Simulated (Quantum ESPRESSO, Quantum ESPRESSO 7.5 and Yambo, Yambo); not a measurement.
**WSeS (2H monolayer (Janus)): Bethe-Salpeter spectra with Yambo**

Wanted: excitons and ε₂ of WSeS (2H monolayer (Janus)), with cost.

Method: PBE and many-body steps on it, plane waves, in Quantum ESPRESSO 7.5 and Yambo 5.3.0.

## 1. Set-up

The cell holds 3 atoms: 1 W, 1 S and 1 Se. Its edges and angles: a = 3.253 Å, b = 3.253 Å, c = 16.000 Å, α = 90.0°, β = 90.0°, γ = 120.0°. Vacuum lies along c.

The structure was relaxed with PBE. The runs that relaxed it are not among those shown. Spin-orbit coupling is left out unless a step names it.

## 2. Empty states on the mesh, 9×9×1 mesh, 86 bands

This step: Quantum ESPRESSO 7.5; DFT, PBE, plane waves, norm-conserving pseudopotentials.

The sums over transitions need many empty states on a uniform mesh; this step solves for them.

pw.in reads:

```
&control
  calculation = 'nscf'
  prefix = 'x'
  outdir = 'o'
  pseudo_dir = 'pseudo'
/
&system
  ibrav = 0
  nat = 3
  ntyp = 3
  ecutwfc = 78.0
  nbnd = 86
  force_symmorphic = .true.
/
&electrons
  conv_thr = 1e-9
  electron_maxstep = 80
  diago_full_acc = .true.
  diago_thr_init = 5e-6
/
ATOMIC_SPECIES
  W 183.84 W.upf
  S 32.06 S.upf
  Se 78.971 Se.upf
CELL_PARAMETERS angstrom
  3.2527246284 -0.0000000001 0.0000000000
  -1.6263623141 2.8169421597 0.0000000000
  0.0000000000 0.0000000000 16.0000000000
ATOMIC_POSITIONS crystal
  W 0.3333333333 0.6666666667 0.5036868736
  S 0.6666666667 0.3333333333 0.5997423433
  Se 0.6666666667 0.3333333333 0.3965707831
K_POINTS automatic
  9 9 1 0 0 0
```

Run with:

```console
$ OMP_NUM_THREADS=1 mpirun -n 4 pw.x -nk 4 -in pw.in > pw.out
```

Output:

```text
Program PWSCF v.7.5 starts

     This program is part of the open-source Quantum ESPRESSO suite
     for quantum simulation of materials; please cite
         "P. Giannozzi et al., J. Phys.:Condens. Matter 21 395502 (2009);
         "P. Giannozzi et al., J. Phys.:Condens. Matter 29 465901 (2017);
         "P. Giannozzi et al., J. Chem. Phys. 152 154105 (2020);
     in publications or presentations arising from this work. More details at

     Atomic positions and unit cell read from directory:
     o/x.save/

     Message from routine setup:
[...]
k = 0.0000 0.2566 0.0000 ( 11563 PWs)   bands (ev):

[...]
28.3099  28.4098  28.5357  28.8636  29.6586  29.8539  30.1370  30.2323
    30.5204  30.7861  31.3632  31.6121  31.7339  32.2189  32.2733  32.5017
    32.7597  33.2306  33.4800  33.5460  33.9849  34.5731

          k = 0.0000 0.3849 0.0000 ( 11539 PWs)   bands (ev):

     [... further k-points ...]

     highest occupied, lowest unoccupied level (ev):     1.4013    3.0960

     XML data file, pseudopotentials, collected wavefunctions

=------------------------------------------------------------------------------=
   JOB DONE.
=------------------------------------------------------------------------------=
```

The job ended after 33 s (4 MPI ranks of Arm Neoverse V1, shared host; peak memory 0.65 GiB).

Numbers from this step:

* gap: 1.695 eV
* k of the valence top: 0.3333, 0.3333, 0
* k of the conduction bottom: 0.3333, 0.3333, 0
* least direct gap: 1.695 eV
* k points computed: 12
* lowest point of the top converged band, above the valence top: 31.64 eV

On this mesh the gap is 1.695 eV.

The density comes from a self-consistent run that is not shown.

## 3. Conversion and set-up

This step: Yambo 5.3.0; conversion and set-up on PBE, plane waves, norm-conserving pseudopotentials.

The states are converted to the many-body program's format and the q mesh is built.

Run with:

```console
$ (cd o/x.save; p2y > p2y.log; mv SAVE ../..); yambo > setup.log
```

Output:

```text
 Yambo, version 5.3.0

 [02] CORE Variables Setup
 =========================

  [02.01] Unit cells
  ==================

  Cell kind             :  HCP
  Atoms in the cell     :  W  S  Se
  number of W  atoms    :  1
  number of S  atoms    :  1
  number of Se atoms    :  1

  List of atomic masses
  Mass of W     :  183.8400
  Mass of S     :  32.06000
  Mass of Se    :  78.97100

  List of atomic coordinates    : [cc]
  W1       : -0.18136E-09   3.5488       15.229      order 1
  S1       :   3.07338   1.77442  18.13358  order 2
[...]
K/Q-points units:
 rlu = crystal or reduced units; cc = cartesian coordinates; iku = interal k-units

 Q [ 1]         [rlu]:  0.000000  0.000000  0.000000
 Q [ 2]         [rlu]:  0.16272E-16  0.11111       0.0000
 Q [ 3]         [rlu]:  0.32544E-16  0.22222       0.0000
[...]
Q [ 8]         [rlu]:  0.111111  0.333333  0.000000
 Q [ 9]         [rlu]:  0.111111  0.444444  0.000000
 Q [10]         [rlu]:  0.222222  0.222222  0.000000
 Q [11]         [rlu]:  0.222222  0.333333  0.000000
 Q [12]         [rlu]:  0.333333  0.333333  0.000000

  [03.01] X indexes
  =================

   [03.01.01] Sigma indexes
   ========================

 [06] Game Over & Game summary
```

## 4. Screening and self-energy, 9×9×1 mesh, 86 bands, screening to 129.3 eV

G0W0 replaces the xc potential by the self-energy, built once from these orbitals. Only a window of levels is corrected, while the sums run over the empty bands that the input names.

This step: G0W0 on PBE, plane waves, norm-conserving pseudopotentials.

gw1.in reads:

```
HF_and_locXC
gw0
dyson
ppa
em1d
rim_cut
rim_w
RandQpts= 3000000
RandGvec= 100 RL
CUTGeo= "slab z"
RandGvecW= 9 RL
EXXRLvcs= 78 Ry
VXCRLvcs= 312 Ry
Chimod= "HARTREE"
% BndsRnXp
 1 | 86 |
%
NGsBlkXp= 9.5 Ry
% LongDrXp
 1 | 1 | 0 |
%
% GbndRnge
 1 | 86 |
%
DysSolver= "n"
ExtendOut
PPAPntXp= 27.21138 eV
% QPkrange
 1 | 12 | 15 | 22 |
%
```

Run with:

```console
$ OMP_NUM_THREADS=1 mpirun -n 4 yambo -F gw1.in -J gw1 -C gw1 > gw1.log
```

Output:

```text
 Yambo, version 5.3.0

 [02] CORE Variables Setup
 =========================

  [... cell, symmetries and grids as in the set-up ...]

  [02.05] Energies & Occupations
  ==============================

  [X] === General ===
  [X] Electronic Temperature                        :  0.000000  0.000000 [eV K]
  [X] Bosonic    Temperature                        :  0.000000  0.000000 [eV K]
  [X] Finite Temperature mode                       : no
  [X] El. density                                   :  0.24556E+24 [cm-3]
[...]
Sc bands terminator                              : no
  Sx RL components                                 :  11551

  QP @ state[ 1 ] K range                          :   1  12
  QP @ state[ 1 ] b range                          :  15  22
  GF energies kind                                 : Perdew, Burke & Ernzerhof(X)+Perdew, Burke & Ernzerhof(C)
  GF WF`s kind                                     : Perdew, Burke & Ernzerhof(X)+Perdew, Burke & Ernzerhof(C)
  Xs energies kind                                 : Perdew, Burke & Ernzerhof(X)+Perdew, Burke & Ernzerhof(C)
  Xs WF`s kind                                     : Perdew, Burke & Ernzerhof(X)+Perdew, Burke & Ernzerhof(C)

 [14] Game Over & Game summary
```

This step gave:

```yaml
g0w0_gap_on_the_mesh: 2.653 eV
starting_gap_on_the_mesh: 1.695 eV
k_of_the_valence_top: 0.3333, 0.3333, 0
k_of_the_conduction_bottom: 0.1111, 0.2222, 0
least_direct_g0w0_gap_on_the_computed_points: 2.778 eV
```

The gap on the mesh goes from 1.69 eV to 2.65 eV, a correction of +0.96 eV.

The gap opens by 0.958 eV; the next steps shift the empty bands rigidly by 1.083 eV, the correction at the start's least direct gap.

## 5. Excitons

Optical absorption needs the electron-hole interaction, solved here in a basis of vertical transitions on the mesh.

This step: Bethe-Salpeter equation on PBE with a scissors shift, plane waves, norm-conserving pseudopotentials.

bse2.in reads:

```
optics
bss
bse
em1s
dipoles
rim_cut
rim_w
RandQpts= 3000000
RandGvec= 100 RL
CUTGeo= "slab z"
RandGvecW= 9 RL
Chimod= "HARTREE"
BSKmod= "SEX"
BSEmod= "resonant"
BSSmod= "d"
BSENGexx= 30 Ry
BSENGBlk= 6 Ry
% BSEQptR
 1 | 1 |
%
% BSEBands
 13 | 25 |
%
% BEnRange
 0 | 8 | eV
%
% BDmRange
 0.1 | 0.1 | eV
%
BEnSteps= 161
% BLongDir
 1 | 0 | 0 |
%
% BndsRnXs
 1 | 50 |
%
NGsBlkXs= 6 Ry
% LongDrXs
 1 | 1 | 0 |
%
% KfnQP_E
 1.083 | 1.0 | 1.0 |
%
WRbsWF
```

Run with:

```console
$ OMP_NUM_THREADS=1 mpirun -n 4 yambo -F bse2.in -J bse2 -C bse2 > bse2.log
```

Output:

```text
 Yambo, version 5.3.0

 [02] CORE Variables Setup
 =========================

  [... cell, symmetries and grids as in the set-up ...]

  [02.05] Energies & Occupations
  ==============================

  [X] === General ===
  [X] Electronic Temperature                        :  0.000000  0.000000 [eV K]
  [X] Bosonic    Temperature                        :  0.000000  0.000000 [eV K]
  [X] Finite Temperature mode                       : no
  [X] El. density                                   :  0.24556E+24 [cm-3]
  [X] Fermi Level                                   :  1.401329 [eV]

  [X] === Gaps and Widths ===
  [X] Conduction Band Min                           :  1.694716 [eV]
  [X] Valence Band Max                              :  0.000000 [eV]
  [X] Filled Bands                                  :  18
  [X] Empty Bands                                   :   19   86
  [X] Direct Gap                                    :  1.694716 [eV]
  [X] Direct Gap localized at k                     :  12
  [X] Indirect Gap                                  :  1.694716 [eV]
  [X] Indirect Gap between kpts                     :  12  12
  [X] Last valence band width                       :  1.114604 [eV]
  [X] 1st conduction band width                     :  1.200854 [eV]

 [03] Transferred momenta grid and indexing
 ==========================================

 [BZ sampling] Q-grid is User defined and/or read from the database

 IBZ Q-points                                      :  12
 BZ  Q-points                                      :   81

 K/Q-points units:
 rlu = crystal or reduced units; cc = cartesian coordinates; iku = interal k-units

 Q [ 1]         [rlu]:  0.000000  0.000000  0.000000
 Q [ 2]         [rlu]:  0.16272E-16  0.11111       0.0000
 Q [ 3]         [rlu]:  0.32544E-16  0.22222       0.0000
 Q [ 4]         [rlu]:  0.48816E-16  0.33333       0.0000
 Q [ 5]         [rlu]:  0.65088E-16  0.44444       0.0000
 Q [ 6]         [rlu]:  0.111111  0.111111  0.000000
 Q [ 7]         [rlu]:  0.111111  0.222222  0.000000
 Q [ 8]         [rlu]:  0.111111  0.333333  0.000000
 Q [ 9]         [rlu]:  0.111111  0.444444  0.000000
 Q [10]         [rlu]:  0.222222  0.222222  0.000000
 Q [11]         [rlu]:  0.222222  0.333333  0.000000
 Q [12]         [rlu]:  0.333333  0.333333  0.000000

  [03.01] X + BSE indexes
  =======================

   [03.01.01] Sigma indexes
   ========================

 [04] Coloumb potential Random Integration (RIM)
 ===============================================

 Performing RIM of v_slab

  [04.01] RIM initialization
  ==========================

  * Diagonal components only detected *

  8 x (sBL volume)        :  0.024763 [a.u.]
  sBZ random points       :  3000000
  Points outside the sBZ  :  24000829
  RL volume               :  0.250725 [a.u.]
  Integrated volume       :  0.250716 [a.u.]

  [04.02] RIM integrals
  =====================

  Gamma point sphere radius             :  0.030794 [a.u.]
  Points outside the sphere             :  2398884
  [Int_sBZ(q=0) 1/q^2]*(Vol_sBZ)^(-1/3) =:  7.356624
                                 should be <:  7.795600

  Summary of Coulomb integrals for non-metallic bands |Q|[au] RIM/Bare

  Q [1] 0.100000E-4 0.943689 * Q [2] 0.131148 0.942781
  Q [6] 0.227154 1.006085 * Q [3] 0.262295 1.011616
  Q [7] 0.346984 1.013797 * Q [4] 0.393443 1.012521
  Q [10] 0.454309 1.010509 * Q [8] 0.472860 1.009889
  Q [5] 0.524591 1.008335 * Q [11] 0.571659 1.007178
  Q [9] 0.600994 1.006531 * Q [12] 0.681463 1.005144
  Non-periodic chartesian directions : none
  Optical renormalization            :  30.23562 [au]
  Polarizability dimension           : length

 [05] Coloumb potential CutOffslab
 =================================

 Cut directionsZ
 Slab Cutoff:Z
 Symmetry test passed : yes

 [06] External/Internal QP corrections
 =====================================

 [QP_apply] Action to be applied: USER defined scissor

  [06.01]  QP corrections report
  ==============================

  [K+QP] === General ===
[...]
[WR./bse2//ndb.em1s]------------------------------------------------------------
  Brillouin Zone Q/K grids (IBZ/BZ)                :   12   81   12   81
  RL vectors                                       :  14311 [WF]
  Coulomb cutoff potential                         : slab z
  Electronic Temperature                           :  0.000000 [K]
  Bosonic    Temperature                           :  0.000000 [K]
  Static diel. fun.  energies                      : Perdew, Burke & Ernzerhof(X)+Perdew, Burke & Ernzerhof(C)
  wavefunctions                                    : Perdew, Burke & Ernzerhof(X)+Perdew, Burke & Ernzerhof(C)
  Global Gauge                                     : length
  X matrix size                                    :  271
  X band range                                     :    1   50
  X e/h energy range                               : -1.000000 -1.000000 [eV]
  X Time ordering                                  : T
  X Hxc Kernel                                     : HARTREE
  X Drude frequency                                :  0.000000  0.000000
  X poles                                          :  100.0000 [o/o]
  RL vectors in the sum                            :  14311
  [r,Vnl] included                                 : yes
  Field direction                                  :  0.707107E-5  0.707107E-5   0.00000
  BZ energy Double Grid                            : no
  BZ energy DbGd points                            : 0
  BZ Q point size factor                           : -1.000000
  X Optical Averaged directions                    : none

 [09] Bethe Salpeter Equation driver
 ===================================

 [WARNING] Coulomb cutoff at q=0. Default/Suggested Lkind= bar

  [09.01] Bethe Salpeter Equation @q1
  ===================================

   [09.01.01] Transition pre-analysis @q1
   ======================================

   [09.01.02] Transition Groups build-up @q1
   =========================================

   [BSK] Transition groups (total):  24
   [BSK] Size (resonant):   3402
   [BSK]         (total):   3402
   [BSK] N. of matrices :  1

   [09.01.03] Loading Dipoles @q1
   ==============================

   [09.01.04] Independent Particles properties @q1
   ===============================================

   Optical renormalization       :  30.23562 [a.u.]
   Polarizability dimension      : length

   ==========================================================

   [BSE] Exchange components :  2825
   [BSE] Correlation components :   271   815

    [09.01.05.01] RIM-W interpolation
    =================================

    [WARNING] RIM-W works only for 2D semiconductors with slab cutoff
    Found compatible q grid: 2D
    q_min[ 1 ]:  0.11111      0.14395E-11   0.0000     [rlu]
     0.111111  0.055556  0.000000 [iku]
    q_min[ 2 ]:  0.16272E-16  0.11111       0.0000     [rlu]
     0.39444E-11  0.11111       0.0000     [iku]
    G-vectors :   9
    G-vectors loaded:   61
    Number of interpolated frequencies:  1

    Evaluating coefficients q = 0

    [09.01.05.02] RIM-W integrals
    =============================

    8 x (sBL volume)        :  0.024763 [a.u.]
    sBZ random points       :  3000000
    Points outside the sBZ  :  24000829
    RL volume               :  0.250725 [a.u.]
    Integrated volume       :  0.250716 [a.u.]

    [09.01.05.03] RIM integrals
    ===========================

    Comparison between head Wc = W - v averages: < Wc > [au] RIM-W/RIM

     < -Wc [Q = 1] > 0.283629E-1 0.426512E-4 * < -Wc [Q = 2] > 0.005311 0.005197
     < -Wc [Q = 3] > 0.001113 0.001097 * < -Wc [Q = 4] > 0.402866E-3 0.399398E-3
     < -Wc [Q = 5] > 0.188406E-3 0.187368E-3 * < -Wc [Q = 6] > 0.001574 0.001546
     < -Wc [Q = 7] > 0.555962E-3 0.550498E-3 * < -Wc [Q = 8] > 0.249369E-3 0.247908E-3
     < -Wc [Q = 9] > 0.129827E-3 0.129306E-3 * < -Wc [Q = 10] > 0.277706E-3 0.276059E-3
     < -Wc [Q = 11] > 0.149796E-3 0.149226E-3 * < -Wc [Q = 12] > 0.912367E-4 0.909846E-4

    Comparison between head Wc = W - v averages: < Wc > [au] RIM-W/RIM

     < -Wc [G = 1,G`=0] > 0.283629E-1 0.426512E-4 * < -Wc [G = 2,G`=0] >-0.001321 0.000000
     < -Wc [G = 3,G`=0] >-0.001321 0.000000 * < -Wc [G = 4,G`=0] >-0.996173E-5  0.00000
     < -Wc [G = 5,G`=0] >-0.996210E-5  0.00000 * < -Wc [G = 6,G`=0] > 0.103097E-3  0.00000
     < -Wc [G = 7,G`=0] > 0.103097E-3  0.00000 * < -Wc [G = 8,G`=0] >-0.125436E-4  0.00000
     < -Wc [G = 9,G`=0] >-0.125435E-4  0.00000

    [09.01.05.04] Screened interaction header I/O
    =============================================

    [09.01.05.05] Main kernel loop
    ==============================

    [09.01.05.06] Wave-Function Phases
    ==================================

    [BSE] WF phases found       :  86.11111 [o/o]

   [09.01.06] BSE solver(s) @q1
   ============================

   [09.01.07] Diago Solver @q1
   ===========================

 [12] Game Over & Game summary
```

Numbers from this step:

| Property | Result |
| --- | --- |
| transitions in the window | 3402 |
| direct gap of the transition levels | 2.778 eV |
| lowest state | 2.098 eV |
| first strong exciton (over a fiftieth of the strongest listed) | 2.098 eV |
| binding of the lowest state below the direct gap | 0.6802 eV |

The lowest state lies at 2.098 eV, 0.680 eV under the direct gap.

Lines within 3 meV are set at the lowest of them, and the highest group, which the list may cut short, is left out. Lines of the exciton spectrum (strongest = 100):

| position (eV) | lines merged | strength, relative |
| --- | --- | --- |
| 2.098 | 2 | 63 |
| 2.796 | 2 | 30 |
| 2.800 | 1 | 0.2 |
| 2.833 | 1 | 0.0 |
| 2.841 | 2 | 35 |
| 2.851 | 2 | 100 |
| 2.860 | 2 | 3.8 |
| 2.865 | 1 | 0.0 |
| 2.874 | 1 | 0.0 |
| 2.892 | 2 | 4.0 |
| 2.908 | 1 | 0.0 |
| 2.911 | 1 | 0.0 |
| 2.918 | 2 | 0.6 |
| 2.997 | 3 | 2.6 |

The Im polarisability of the sheet has structure finer than the step of the table below, so its rows give means over 0.2 eV, whole bins alone (the curve runs from 0 to 8 eV). Peaks (eV: height): BSE 2.10: 11.9, 2.85: 33.6, 3.35: 28.9, 3.95: 21.3, 4.85: 18.7; no electron-hole interaction 2.80: 9.42, 3.55: 23.0, 4.05: 24.6, 4.85: 19.1, 5.60: 19.2, 6.55: 13.7, 7.20: 10.9.

Sheet polarisability (bohr); field along x; broadening 0.1 eV; transition window only. Limits: finite bands, cutoff and mesh; exchange with frozen shells missing; no spin-orbit coupling; exciton not shown settled in the k mesh. Im polarisability of the sheet against photon energy; means over each step:

| photon energy (eV) | BSE | no electron-hole interaction |
| --- | --- | --- |
| 0.2 | 0.191 | 0.113 |
| 0.4 | 0.219 | 0.125 |
| 0.6 | 0.256 | 0.139 |
| 0.8 | 0.305 | 0.157 |
| 1.0 | 0.372 | 0.178 |
| 1.2 | 0.471 | 0.205 |
| 1.4 | 0.633 | 0.240 |
| 1.6 | 0.953 | 0.288 |
| 1.8 | 1.89 | 0.355 |
| 2.0 | 6.98 | 0.460 |
| 2.2 | 7.28 | 0.649 |
| 2.4 | 3.73 | 1.11 |
| 2.6 | 7.27 | 3.21 |
| 2.8 | 25.8 | 7.72 |
| 3.0 | 23.8 | 3.13 |
| 3.2 | 21.6 | 3.17 |
| 3.4 | 24.1 | 9.07 |
| 3.6 | 18.1 | 20.9 |
| 3.8 | 17.6 | 19.1 |
| 4.0 | 20.4 | 20.5 |
| 4.2 | 17.9 | 17.8 |
| 4.4 | 12.0 | 14.0 |
| 4.6 | 10.9 | 17.3 |
| 4.8 | 16.1 | 18.1 |
| 5.0 | 10.8 | 15.1 |
| 5.2 | 9.42 | 11.8 |
| 5.4 | 7.79 | 12.3 |
| 5.6 | 8.22 | 16.8 |
| 5.8 | 9.13 | 11.2 |
| 6.0 | 8.05 | 10.8 |
| 6.2 | 6.24 | 8.77 |
| 6.4 | 8.31 | 10.5 |
| 6.6 | 8.87 | 12.2 |
| 6.8 | 7.21 | 8.11 |
| 7.0 | 5.67 | 7.33 |
| 7.2 | 6.35 | 10.3 |
| 7.4 | 5.23 | 10.3 |
| 7.6 | 4.13 | 8.09 |
| 7.8 | 3.93 | 7.52 |

[end of part 1 of 3]

[Paths, hosts, dates, memory and timing lines, banners, echoed tables and standing remarks are left out of the program output.]

[Logs are printed without paths, hosts, clocks, repeated set-up lines and the standing remarks that a program may print on its own settings, such as how far it seeks lower states.]

[Runs of the session that timed out or met a known fault of the program may be left out.]

[Hosts, paths, dates, database ids (printed as entryN), source tags and the programs' standing remarks are cut or masked in the printed files.]
